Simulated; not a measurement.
Records of electronic-structure calculations.

2H-WSTe monolayer in a perpendicular field. The cell holds 3 atoms: 1 Te, 1 W and 1 S. Its edges and angles: a = 3.330 Å, b = 3.330 Å, c = 21.406 Å, α = 90.0°, β = 90.0°, γ = 120.0°. Vacuum lies along c. The calculation used plane-wave DFT, PBE-D3(BJ), built-in PAW (and 1 further level or step), with cutoff 420 eV, 18×18×1 k-mesh, smearing width 0.02585 eV, 1 layers, stack 2H-WSTe monolayer in one of its runs. The gap without field is 1.32 eV. The ionisation energy, upper face is 5.76 eV and the electron affinity, upper face is 4.43 eV. The step between the vacuum levels is 1.43 eV and the equivalent conductor thickness, atoms held is 5.73 Å. It took 9 runs, 3.6 min in all on 2 threads of Arm Neoverse V1, shared host (the runs of this entry). The induced dipole equals that of a perfect conductor 5.73 Å thick, while the outer atoms lie 3.41 Å apart; an out-of-plane ε follows only once a thickness t is chosen, by 1 − 1/ε = 5.73 Å / t. The two faces differ: the vacuum level above lies 1.43 eV higher than the one below. The program's warnings: xc potential rough in thin density. Semilocal functionals give gaps that are too small, and excitons are not included. Spin-orbit coupling is left out, which matters for the bands of elements this heavy.

[Hosts, paths, dates, database ids (printed as entryN), source tags and the programs' standing remarks are cut or masked in the printed files.]

[Maps of the electrostatic potential energy from the program leave out the sawtooth potential of an applied field or a dipole correction, so their vacuum need not be flat; planar profiles and work functions include it.]
